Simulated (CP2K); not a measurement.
Consider chloroketene at its PBE geometry (Å).

```xyz
5

O     1.9988   -0.1763   -0.2665
C     0.8469   -0.0095   -0.0922
C    -0.4481    0.1777    0.1014
Cl   -1.5613   -1.1264   -0.1798
H    -0.8363    1.1346    0.4371
```

Method: CP2K XAS_TDP, all-electron GAPW, PBEh(45%), aug-pc-2, TDA, GW2X-corrected core level, ZORA, spin–orbit coupling.

Question: Where do the Cl L₂,₃-edge lines lie, and how strong are they?

Leading lines: Cl4 200.99 eV. The leading line of an atom is its first one with 35 % of the strongest within 2.5 eV of its lowest line over the strength cut. Core ionisation energies at this level: Cl4 206.75/206.90/208.33 eV; the 2p½ level lies 1.51 eV above the 2p3/2 pair.

The first six lines of each atom with a strength over 0.0003:

| atom | energy (eV) | states | strength, one atom | above the computed threshold |
| --- | --- | --- | --- | --- |
| Cl4 (bonded to C) | 200.99 | 2 | 0.0075 |  |
|  | 202.50 | 2 | 0.0054 |  |
|  | 204.23 | 1 | 0.0004 |  |
|  | 204.27 | 1 | 0.0008 |  |
|  | 204.35 | 1 | 0.0032 |  |
|  | 205.11 | 2 | 0.0019 |  |

Lines are vertical, at one geometry, with no vibrational structure. GW2X ionisation energies and lines can be off by 1 to 2 eV either way, and a good line position may hide errors that cancel. Rydberg lines, and the discretised continuum above threshold, depend on the basis and the box.

Measured cost: 44 s on 2 threads of Arm Neoverse V1, shared host (CP2K, core-level spectrum, PBEh(45%), all-electron, C2HClO, 5 atoms, basis aug-pc-2).

[Banner, clock and machine lines of the logs are left out without a mark of their own.]

[Logs are printed without paths, hosts, clocks, repeated set-up lines and the standing remarks that a program may print on its own settings, such as how far it seeks lower states.]

[Hosts, paths, dates, database ids (printed as entryN), source tags and the programs' standing remarks are cut or masked in the printed files.]
